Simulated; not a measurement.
**Quasiparticle gap of BP (honeycomb monolayer)**

Wanted: the gap of BP (honeycomb monolayer) with a many-body correction, and the time that it takes.

Main program and level: unnamed code; PBE, then G0W0 on it, plane waves, PAW.

### Step 1. The starting structure

The cell holds 2 atoms: 1 B and 1 P. Cell: a = 3.206 Å, b = 3.206 Å, c = 23.200 Å, α = 90.0°, β = 90.0°, γ = 120.0°. Vacuum lies along c.

The structure was relaxed with PBE-D3(BJ). The runs that relaxed it are not among those shown. The default PAW set here is soft_2. Its files were made with PBE. The Coulomb interaction is cut off across the vacuum.

### Step 2. The PBE band structure

Levels along a band path and on the mesh show where this functional puts the band edges.

This step: DFT, PBE, plane waves, PAW.

input.yaml

```yaml
crystal:
  lattice:
    - [3.2060153486, 0.0, 0.0]
    - [-1.6030076743, 2.7764907368, 0.0]
    - [0.0, 0.0, 23.2]
  atoms:
    - { symbol: B, position: [0.3333333333, 0.6666666667, 0.5] }
    - { symbol: P, position: [0.6666666667, 0.3333333333, 0.5] }
  periodic: [true, true, false]
kpoints:
  mp_grid: { grid: [9, 9, 1] }
  band_path:
    path:
      - [0, 0, 0]
      - [0.5, 0, 0]
      - [0.3333333333333, 0.3333333333333, 0]
      - [0, 0, 0]
    npoints: 10
hamiltonian:
  xc: pbe
scf:
  occupations: { method: fermi_dirac, width: 0.02 }
  n_extra_bands: 4
output:
  eigenvalues: true
  write_density: true
  write_potential: true
  elf: true
  volumetric_format: npy
```

Launch:

```bash
$ dft run input.yaml --threads 4 --pin off --max-ram 17510MiB --backend cpu --events-out ev --progress --plain --runs-dir out
```

Numbers of over 12 decimals in the logs are rounded to 6 here.

Log:

```text
scf.n_extra_bands = 4 over 4 filled bands (N_el = 8.0): the run solves 8 bands
Engine: dft, aarch64-unknown-linux-gnu
Pseudopotentials: kind: paw
Pseudopotential: B, paw, valence charge 3, recommended cutoff 420 eV (normal), B.paw
Pseudopotential: P, paw, valence charge 5, recommended cutoff 420 eV (normal), P.paw
Functional definition: PBE
  parameter kappa = 0.804
  parameter beta = 0.066725
  exchange = pbe_x(kappa = kappa, mu = beta*pi^2/3)
  correlation = pbe_c(beta = beta)
Crystal: 2 atoms, lattice volume = 206.514 Å³
Basis set: ecut = 420 eV, 4085 PW (Γ)
Bands: 8, of which v1, the nominal top of the filled ones, is band 4 counted from 1 (3 counted from 0)
Symmetry: 12 space group operations
Space group: P-6m2 (ITA 187), of the structure as read, at distance tolerance 5.9e-5 Å
k-points: 12 of 81 (time reversal used)
Non-local potential: B, projectors of the file, l = 0: 2, l = 1: 2, l = 2: 1
Non-local potential: P, projectors of the file, l = 0: 2, l = 1: 2, l = 2: 2
PAW form: soft (Blöchl's): semilocal exchange-correlation on the pseudo side does not see the compensation charge
PAW one-centre angular grid: B, 110 points (default); XC on 64 Gauss nodes
PAW one-centre angular grid: P, 110 points (default); XC on 64 Gauss nodes
Initial density: superposition of atomic densities (neutral atoms: chi_scale 0, normalization atom), corrected by the library's trained network
Initial wavefunctions: pseudopotential atomic-orbital guess
Functional: x = pbe(κ = 0.804, μ = 0.219515), c = pbe(β = 0.066725)
SCF iter   1: F=—  HF=-911.680784 eV  |F-HF|=—  |Δ(HF+E_count)|=         —  Δρ=8.27e-4  dr2=1.57e-3  ethr=1.77e-3  ⟨swp⟩=10.2  Hψ=1206  notcnv=0
preconditioner: auto → none  [insulator: Δε(μ)=0.857 eV  Ē_g=11.237 eV  σ=0.020 eV  W_gap=1.00  n_scr=10 (ndim 8)  ℏωp=7.3 eV  f_vac=0.779  D(μ)=0.00/eV (n_scr^D=0)  ε∞_Penn≈1.4]
SCF iter   2: F=—  HF=-911.681865 eV  |F-HF|=—  |Δ(HF+E_count)|=   1.08e-3  Δρ=3.14e-4  dr2=2.07e-4  ethr=1.96e-5  ⟨swp⟩=4.1  Hψ=379  notcnv=0
SCF iter   3: F=—  HF=-911.682216 eV  |F-HF|=—  |Δ(HF+E_count)|=   3.51e-4  Δρ=1.19e-4  dr2=2.44e-5  ethr=2.58e-6  ⟨swp⟩=3.1  Hψ=198  notcnv=0
SCF iter   4: F=—  HF=-911.682268 eV  |F-HF|=—  |Δ(HF+E_count)|=   5.27e-5  Δρ=2.02e-5  dr2=1.00e-6  ethr=3.05e-7  ⟨swp⟩=3.5  Hψ=232  notcnv=0
SCF iter   5: F=—  HF=-911.682271 eV  |F-HF|=—  |Δ(HF+E_count)|=   2.32e-6  Δρ=9.98e-6  dr2=2.96e-7  ethr=1.25e-8  ⟨swp⟩=3.1  Hψ=207  notcnv=0
SCF iter   6: F=-911.682270 eV  HF=-911.682270 eV  |F-HF|=3.22e-9  |Δ(HF+E_count)|=   8.63e-8  Δρ=2.34e-6  dr2=1.42e-8  ethr=1.25e-9  ⟨swp⟩=6.6  Hψ=496  notcnv=0
SCF 1 converged in 6 iterations: F = -911.682270 eV  dr2 = 1.42e-8
  greatest PAW one-centre occupation: 0.776 electrons in one spin orbital (limit 2), on the P atom at site 1 (counted from 0), in its partial waves of l = 0
NSCF: frozen V_eff on 31 k-points
WARN: The output density's exchange-correlation potential varies sharply where the density is thin. Do not read a vacuum level from v_tot or v_xc, or from such a field of the output density. On a cell that repeats whose density bears no net charge and no dipole along the vacuum's axis use v_es (v_loc + v_h of the components); under efield.dipole_correction with no amplitude use v_es + v_field, which holds any externa [...]
SCF converged after 6 iterations
Free energy (F): -911.682270 eV
Harris-Foulkes:  -911.682270 eV  (|F-HF|=3.22e-9)
Internal energy: -911.682270 eV  (E = F + TS)
E sigma→0 (E₀):  -911.682270 eV
Fermi energy:    -4.666870 eV
--- Per-component energies (eV) ---
  E_band       = -89.149872
  E_kinetic    = 118.725689
  E_local      = -3446.587489  (includes V_loc(G=0)·N_el)
  E_nonlocal   = 45.994282
  E_hartree    = 1650.539953
  E_xc         = -93.092461
  E_vxc        = -98.025149  (∫ρ·V_xc dr)
  E_paw        = -648.107078  (= ΣΔE_a)
  E_vpaw       = -10.335710  (= ΣTr[D̂ρ^β])
  E_aug_tail   = 0.000000  (compensation charges beyond the density's cutoff)
  E_ewald      = 1460.844833
  E_smearing   = -0.000000  (= −TS)
  E_closure    = -0.000000  (closes the sum)
  Σ components = -911.682270   (vs F -911.682270, Δ=0.00e0)
--- Band table (eV; the first three rows and the last of 12) ---
  k-point 0: bands = ["-18.8291", "-9.2790", "-6.7713", "-6.7713", "-1.3635 (-1.3636°)", "-0.4444", "-0.4444", "-0.2390"]
  k-point 1: bands = ["-18.6411", "-9.0747", "-7.6762", "-7.1168", "-1.1647 (-1.1648°)", "-0.7337 (-0.7338°)", "-0.0034", "0.3010"]
  k-point 2: bands = ["-18.0869", "-9.5734", "-8.4712", "-7.8015", "-1.4153", "-0.3953 (-0.3954°)", "0.5299", "0.7545"]
  k-point 11: bands = ["-15.3797", "-13.0394", "-11.4045", "-5.1102", "-4.2236", "1.2639", "2.1878", "3.3510"]
  ° read free of the cell's end (the report's vacuum.weakly_bound_levels)
```

Run time: 1.5 s. Hardware: 4 threads of Arm Neoverse V2, shared host; peak memory 0.41 GiB.

This step gave:

```
filled bands                    : 4
gap                             : 0.8866 eV
valence top at                  : K
conduction bottom at            : K
least direct gap                : 0.8866 eV
cell height                     : 23.2 Å
thickness between outer atoms   : 0 Å
ionisation potential (top face) : 5.110 eV
electron affinity (top face)    : 4.224 eV
```

Over mesh and path the gap is 0.887 eV, direct, at k = (0.333, 0.333, 0.000). The program's warnings for this run: xc potential rough in thin density.

The electronic bands at the labelled points (eV, zero at the top of the highest nominally filled band; v1 is the highest filled band, c1 the lowest empty one):

| point | v4 | v3 | v2 | v1 | c1 | c2 | c3 | c4 |
| --- | --- | --- | --- | --- | --- | --- | --- | --- |
| Γ | -13.72 | -4.17 | -1.66 | -1.66 | 3.75 | 4.67 | 4.67 | 4.87 |
| halfway | -12.78 | -4.98 | -3.15 | -2.86 | 3.55 | 4.95 | 5.13 | 6.08 |
| M | -10.91 | -8.35 | -3.66 | -1.06 | 1.47 | 2.86 | 7.84 | 8.79 |
| halfway | -10.67 | -8.15 | -5.02 | -0.72 | 1.38 | 4.85 | 7.54 | 8.05 |
| K | -10.27 | -7.93 | -6.29 | 0.00 | 0.89 | 6.37 | 7.30 | 8.46 |
| halfway | -12.48 | -5.30 | -3.80 | -2.82 | 4.57 | 4.84 | 5.39 | 6.44 |
| Γ | -13.72 | -4.17 | -1.66 | -1.66 | 3.75 | 4.67 | 4.67 | 4.87 |

The electronic bands as a text plot (rows in eV, shown from -8.0 to 4.9 only):

```
    4.6 |+++++  ++                 +                +++++++++++++
    4.1 |   ++++++  ++            +                      +++++++
    3.5 |+++      ++++          ++                ++            +
    3.0 |             ++++++++++
    2.5 |               ++                     +++
    1.9 |                 ++                 ++
    1.4 |                   ++++++++++     ++
    0.8 |                             +++++
    0.3 |
   -0.2 |                            ********
   -0.8 |                      ******        **
   -1.3 |                 *****
   -1.8 |*****          **                     ***         ******
   -2.4 |   ******    **                          **     ****
   -2.9 |         ****                              *****
   -3.4 |     ****    ********                        *****
   -4.0 |*********            **                    **     ******
   -4.5 |                       ***               **  ***
   -5.1 |         **               *           ***  **
   -5.6 |                           **       **
   -6.1 |           **                *******     **
   -6.7 |             **                       ***
   -7.2 |
   -7.7 |               **            *********
         Γ                   M           K                      Γ
```

Electrostatic potential energy in the ca plane at fractional y = 0.333, with atoms of P within 0.2 Å of it. With pseudopotentials it is smooth inside the atoms' cores, unlike the true potential.

Values in eV, 5 rows by 16 columns, each cell a mean:
```
  0   0   0   0   0   0  -1 -15 -25  -3   0   0   0   0   0   0
  0   0   0   0   0   0  -1 -25 -35  -6   0   0   0   0   0   0
  0   0   0   0   0   0  -1 -16 -25  -3   0   0   0   0   0   0
  0   0   0   0   0   0   0  -5  -7  -1   0   0   0   0   0   0
  0   0   0   0   0   0   0  -4  -7  -1   0   0   0   0   0   0
```
Columns run along c (16.0 Å, from fractional 0.16 to 0.84 of the cell; values clipped at the 3rd and 97th percentile), rows up along a (3.2 Å). Atoms in or near the plane, at fractional coordinates: P at (0.50, 0.67).

ELF in the ca plane at fractional y = 0.333, with atoms of P within 0.2 Å of it. It is the smooth field of the valence electrons, not physical close to the nuclei.

Ten even steps from '0' (0.00) to '9' (0.80), each cell a mean:
```
00000000000000001258999998531000000000000000
00000000000000002479952499752000000000000000
00000000000000002589920189853100000000000000
00000000000000002479963599752000000000000000
00000000000000001257999997521000000000000000
00000000000000000124688874210000000000000000
00000000000000000013466653100000000000000000
00000000000000000125789875210000000000000000
```
Columns run along c (16.0 Å, from fractional 0.16 to 0.84 of the cell), rows up along a (3.2 Å). Atoms in or near the plane, at fractional coordinates: P at (0.50, 0.67).

### Step 3. One-shot GW

G0W0 replaces the xc potential by a self-energy built once from the orbitals of the start. Levels are corrected in the window of bands that the input names, at points of the mesh.

This step: G0W0 on PBE, plane waves, PAW.

input.yaml, the sections that differ from step 2:

```yaml
kpoints:
  mp_grid: { grid: [6, 6, 1] }
scf:
  occupations: { method: fixed }
  convergence: { dr2_threshold: 1.0e-10 }
gw:
  n_empty_bands: 245
  ecut_chi: 65.0
  qp_bands: [v2, c2]
  qp_kpoints: band_edges
  screening: { model: contour_deformation }
# crystal, hamiltonian: as in step 2
# output: removed
```

Log:

```text
[...]
Crystal: 2 atoms, lattice volume = 206.514 Å³
Basis set: ecut = 420 eV, 4085 PW (Γ)
Bands: 8, of which v1, the nominal top of the filled ones, is band 4 counted from 1 (3 counted from 0)
[... 1 set-up line as in the run before ...]
[...]
k-points: 7 of 36 (time reversal used)
[...]
SCF iter   1: F=—  HF=-911.670449 eV  |F-HF|=—  |Δ(HF+E_count)|=         —  Δρ=6.71e-4  dr2=9.72e-4  ethr=1.77e-3  ⟨swp⟩=6.9  Hψ=477  notcnv=0  defer=13
[...]
SCF iter   8: F=-911.672227 eV  HF=-911.672227 eV  |F-HF|=1.89e-11  |Δ(HF+E_count)|=  3.36e-10  Δρ=1.06e-7  dr2=2.91e-11  ethr=1.25e-12  ⟨swp⟩=11.1  Hψ=506  notcnv=0
SCF 1 converged in 8 iterations: F = -911.672227 eV  dr2 = 2.91e-11
[...]
NSCF: frozen V_eff on 7 k-points
G₀W₀ screening: q 1/7
[... further progress lines ...]
SCF converged after 8 iterations
Free energy (F): -911.672227 eV
[...]
Internal energy: -911.672227 eV  (E = F + TS)
E sigma→0 (E₀):  -911.672227 eV
Fermi energy:    -5.103497 eV
[...]
--- Band table (eV; the first three rows and the last of 7) ---
[...]
° read free of the cell's end (the report's vacuum.weakly_bound_levels)
--- G₀W₀: contour deformation, 7 samples at zero and on the imaginary axis and 2 off it, 36 q-points, 245 empty bands' worth ---
  eigenvalues of the whole cell's RPA ε∞ on this k-mesh (on a slab, of 1 + 4πα/V) = 1.1059, 7.4975, 7.4975; static W/v taken at q = 0 is 0.379764
  bands read: the sum over 249 bands ends inside a degenerate multiplet in 1 slot, whose members it reads at an even weight; the widest, k=0: bands 249 to 250 (counted from 1) at 1/2 each
  gw.qp_kpoints: band_edges: 5 of 7 stored k-points solved, in 1 pass; an edge of the gap read off the rows below is read off those points alone
    valence top: of the k-points left out ik 5 came nearest to being solved in a further pass, in band 4 (counted from 1, as in the quasiparticle table): it holds the edge there only if its correction is more favourable than any solved in that band by at least 1.244 eV; those differ by 0.059 eV
    conduction bottom: of the k-points left out ik 5 came nearest to being solved in a further pass, in band 5 (counted from 1, as in the quasiparticle table): it holds the edge there only if its correction is more favourable than any solved in that band by at least 0.857 eV; those differ by 0.525 eV
  `?` marks the rows in doubt; gw_qp.tsv's column doubts and the gw_qp event give each row's grounds
    ik  band        ε_KS         Σx   Σc(E_QP)       V_xc       Z   E_QP_lin       E_QP  E_QP is
     0     3     -6.7731   -17.7766     2.4241   -15.1557  0.6153    -6.9754    -6.9700  root
     0     4     -6.7731   -17.7766     2.4241   -15.1557  0.6153    -6.9754    -6.9700  root
     0     5     -1.3635    -1.6741    -2.5559    -4.2272  0.6979    -1.3663    -1.3663  root
     0     6     -0.4441    -7.7321    -4.9176   -13.2403  0.6066     0.2242     0.1465  root
     1     3     -8.5732   -18.1907     3.0894   -14.8823  0.5774    -8.8006    -8.7922  root ?
     1     4     -7.4519   -17.7577     2.6263   -14.9108  0.6072    -7.6799    -7.6725  root
     1     5     -1.1504    -6.7120    -4.4115   -11.6141  0.6218    -0.6133    -0.6598  root
     1     6     -0.7532    -2.4866    -2.8415    -5.4155  0.6842    -0.6649    -0.6658  root
     2     3     -8.3990   -17.9539     3.0049   -14.6988  0.5913    -8.6583    -8.6492  root ?
     2     4     -7.5116   -14.0229     2.3494   -11.4297  0.5507    -7.7671    -7.7554  root ?
     2     5     -1.9297    -7.7195    -4.5245   -12.7658  0.6209    -1.3552    -1.4080  root
     2     6     -1.5736    -6.7953    -4.6300   -11.7033  0.5436    -1.2869    -1.2956  root ?
     3     3     -8.7677   -18.0612     3.1590   -14.6396  0.5899    -9.0412    -9.0303  root ?
     3     4     -6.1693   -13.6963     1.4373   -12.0261  0.5980    -6.4107    -6.4021  root ?
     3     5     -3.6466    -7.1434    -3.4685   -10.8953  0.6204    -3.3511    -3.3632  root
     3     6     -2.2546    -7.7612    -4.4448   -12.7145  0.6177    -1.7022    -1.7461  root
     6     3    -11.4057   -17.5919     4.1331   -13.2481  0.5076   -11.6270   -11.6165  root ?
     6     4     -5.1035   -13.7066     0.7816   -12.7406  0.6161    -5.2925    -5.2880  root
     6     5     -4.2294    -7.4939    -3.2327   -11.0234  0.6183    -3.9194    -3.9325  root
     6     6      1.2638    -3.4281    -4.1954    -7.7916  0.6771     1.4339     1.4318  root
```

The job ended after 29 s (4 threads; peak memory 1.4 GiB; 1.8 min of CPU time).

Numbers from this step:

* bands summed: 249
* plane waves in the screening matrix: 235
* q-points in the mesh: 36
* G0W0 gap over the corrected points: 1.356 eV
* k of the valence top: 0.3333, 0.3333, 0
* k of the conduction bottom: 0.3333, 0.3333, 0
* starting gap on the mesh: 0.8741 eV
* Z at the valence top: 0.6161
* Z at the conduction bottom: 0.6183
* least direct G0W0 gap over the corrected points: 1.356 eV

Over 5 of 7 irreducible mesh points the G0W0 gap is 1.356 eV, direct, at k = (0.333, 0.333, 0.000). The PBE gap of this run on the mesh is 0.874 eV. The two states that bound the G0W0 gap lie that far apart at the start, so the correction of the gap is 1.356 − 0.874 = +0.482 eV. The start of this run differs from the step before in mesh (9×9×1 and 6×6×1). The program marks 7 of the 20 corrected levels as in doubt (Z under floor), neither edge state among them.

Labels follow the order of the start: v1 is the top filled band, c1 the lowest empty one; levels that stay degenerate share a row, the window can cut a multiplet, doubted levels are not marked in this list, bands outside the window were not corrected, and the list may be a part of the corrected levels. Levels before and after the correction, in eV, zero at the valence-band top of each column:

|  | conduction bottom | valence top |
| --- | --- | --- |
| Kohn-Sham | 0.87 | 0.00 |
| G0W0 | 1.36 | 0.00 |

|  | level | occupation | energy (eV) |
| --- | --- | --- | --- |
| Kohn-Sham | (0.333 0.333 0) v2 | 2 | -6.302 |
| Kohn-Sham | (0.333 0.333 0) v1 | 2 | 0.000 |
| Kohn-Sham | (0.333 0.333 0) c1 | 0 | 0.874 |
| Kohn-Sham | (0.333 0.333 0) c2 | 0 | 6.367 |
| G0W0 | (0.333 0.333 0) v2 | 2 | -6.329 |
| G0W0 | (0.333 0.333 0) v1 | 2 | 0.000 |
| G0W0 | (0.333 0.333 0) c1 | 0 | 1.355 |
| G0W0 | (0.333 0.333 0) c2 | 0 | 6.720 |

The parts of the quasiparticle energy for the two states that bound the G0W0 gap, in eV on the run's own scale (QP = start + Σx + Σc − Vxc, with Σc at the quasiparticle energy):

| edge | k | band | start | Σx | Σc | Vxc | Z | QP |
| --- | --- | --- | --- | --- | --- | --- | --- | --- |
| valence top | (0.333, 0.333, 0.000) | 4 | −5.104 | −13.707 | 0.782 | −12.741 | 0.616 | −5.288 |
| conduction bottom | (0.333, 0.333, 0.000) | 5 | −4.229 | −7.494 | −3.233 | −11.023 | 0.618 | −3.933 |

### Step 4. Side by side

Each gap is the least one over the points named; times are wall times on shared hosts, not benchmarks. A G0W0 time includes the run's own self-consistent start. Rows marked * are further runs, not shown as steps, whose inputs differ from the G0W0 step on the same start in the columns given; solver thresholds can differ too.

| level | mesh | files, cutoff | bands summed, screening | points | gap (eV) | valence top | conduction bottom | least direct gap (eV) | time |
| --- | --- | --- | --- | --- | --- | --- | --- | --- | --- |
| PBE | 9×9×1 | soft_2 PAW, 420 eV | - | mesh and path | 0.887 | (0.333, 0.333, 0.000) | (0.333, 0.333, 0.000) | 0.887 | 1.5 s |
| G0W0@PBE* | 6×6×1 | soft_2 PAW, 420 eV | 105, 36 eV | 5 of 7 irreducible mesh points | 1.350 | (0.333, 0.333, 0.000) | (0.333, 0.333, 0.000) | 1.350 | 7.9 s |
| G0W0@PBE | 6×6×1 | soft_2 PAW, 420 eV | 249, 65 eV | 5 of 7 irreducible mesh points | 1.356 | (0.333, 0.333, 0.000) | (0.333, 0.333, 0.000) | 1.356 | 29 s |

### Step 5. What came out

* PBE gap over mesh and path: 0.887 eV, direct, at k = (0.333, 0.333, 0.000)
* G0W0@PBE gap over 5 of 7 irreducible mesh points: 1.356 eV, direct, at k = (0.333, 0.333, 0.000)
* GW settings: 6×6×1 mesh, 245 empty bands, screening to 65 eV
* known limits: finite bands, screening cutoff and k mesh; no spin-orbit coupling in G0W0; screening cutoff under 40 eV in some runs

In words: Over 5 of 7 irreducible mesh points the G0W0 gap is 1.356 eV, direct, at k = (0.333, 0.333, 0.000). The PBE gap of this run on the mesh is 0.874 eV. The two states that bound the G0W0 gap lie that far apart at the start, so the correction of the gap is 1.356 − 0.874 = +0.482 eV. The valence state moves by −5.288 − (−5.104) = −0.184 eV and the conduction state by −3.933 − (−4.229) = +0.296 eV, on the run's own scale; with 105 bands the edge states move by +0.036 and +0.512 eV, so the split between the edges depends on the bands and cutoff. Both edges that PBE shows over mesh and path lie at k points where levels were corrected. Levels at other points were not corrected, so a lower G0W0 gap elsewhere in the zone is not ruled out. From 105 bands and 36 eV to 249 bands and 65 eV the gap moves by 1.356 − 1.350 = +0.006 eV; bands and screening cutoff rise together, so their parts are not told apart. Two runs can't test a law of convergence, so the limit is not known. For the G0W0 step: the program marks 7 of the 20 corrected levels as in doubt (Z under floor), neither edge state among them. The G0W0 runs are scalar-relativistic. No pair of G0W0 runs that differ in the mesh alone is shown (6×6×1 is a supercell whose nearest images lie 19 Å apart), so the error from the mesh is not known here. G0W0 is shown with one set of atomic data (soft_2 PAW), so the error from the files is not known here. A screening cutoff under 40 eV is crude: G0W0@PBE with 105 bands at 36 eV.

[Paths, hosts, dates, memory and timing lines, banners, echoed tables and standing remarks are left out of the program output.]

[Logs are printed without paths, hosts, clocks, repeated set-up lines and the standing remarks that a program may print on its own settings, such as how far it seeks lower states.]

[Runs of the session that timed out or met a known fault of the program may be left out.]

[Cells called generated may have been cut or substituted from an entry of the Crystallography Open Database or the Materials Project.]

[Hosts, paths, dates, database ids (printed as entryN), source tags and the programs' standing remarks are cut or masked in the printed files.]
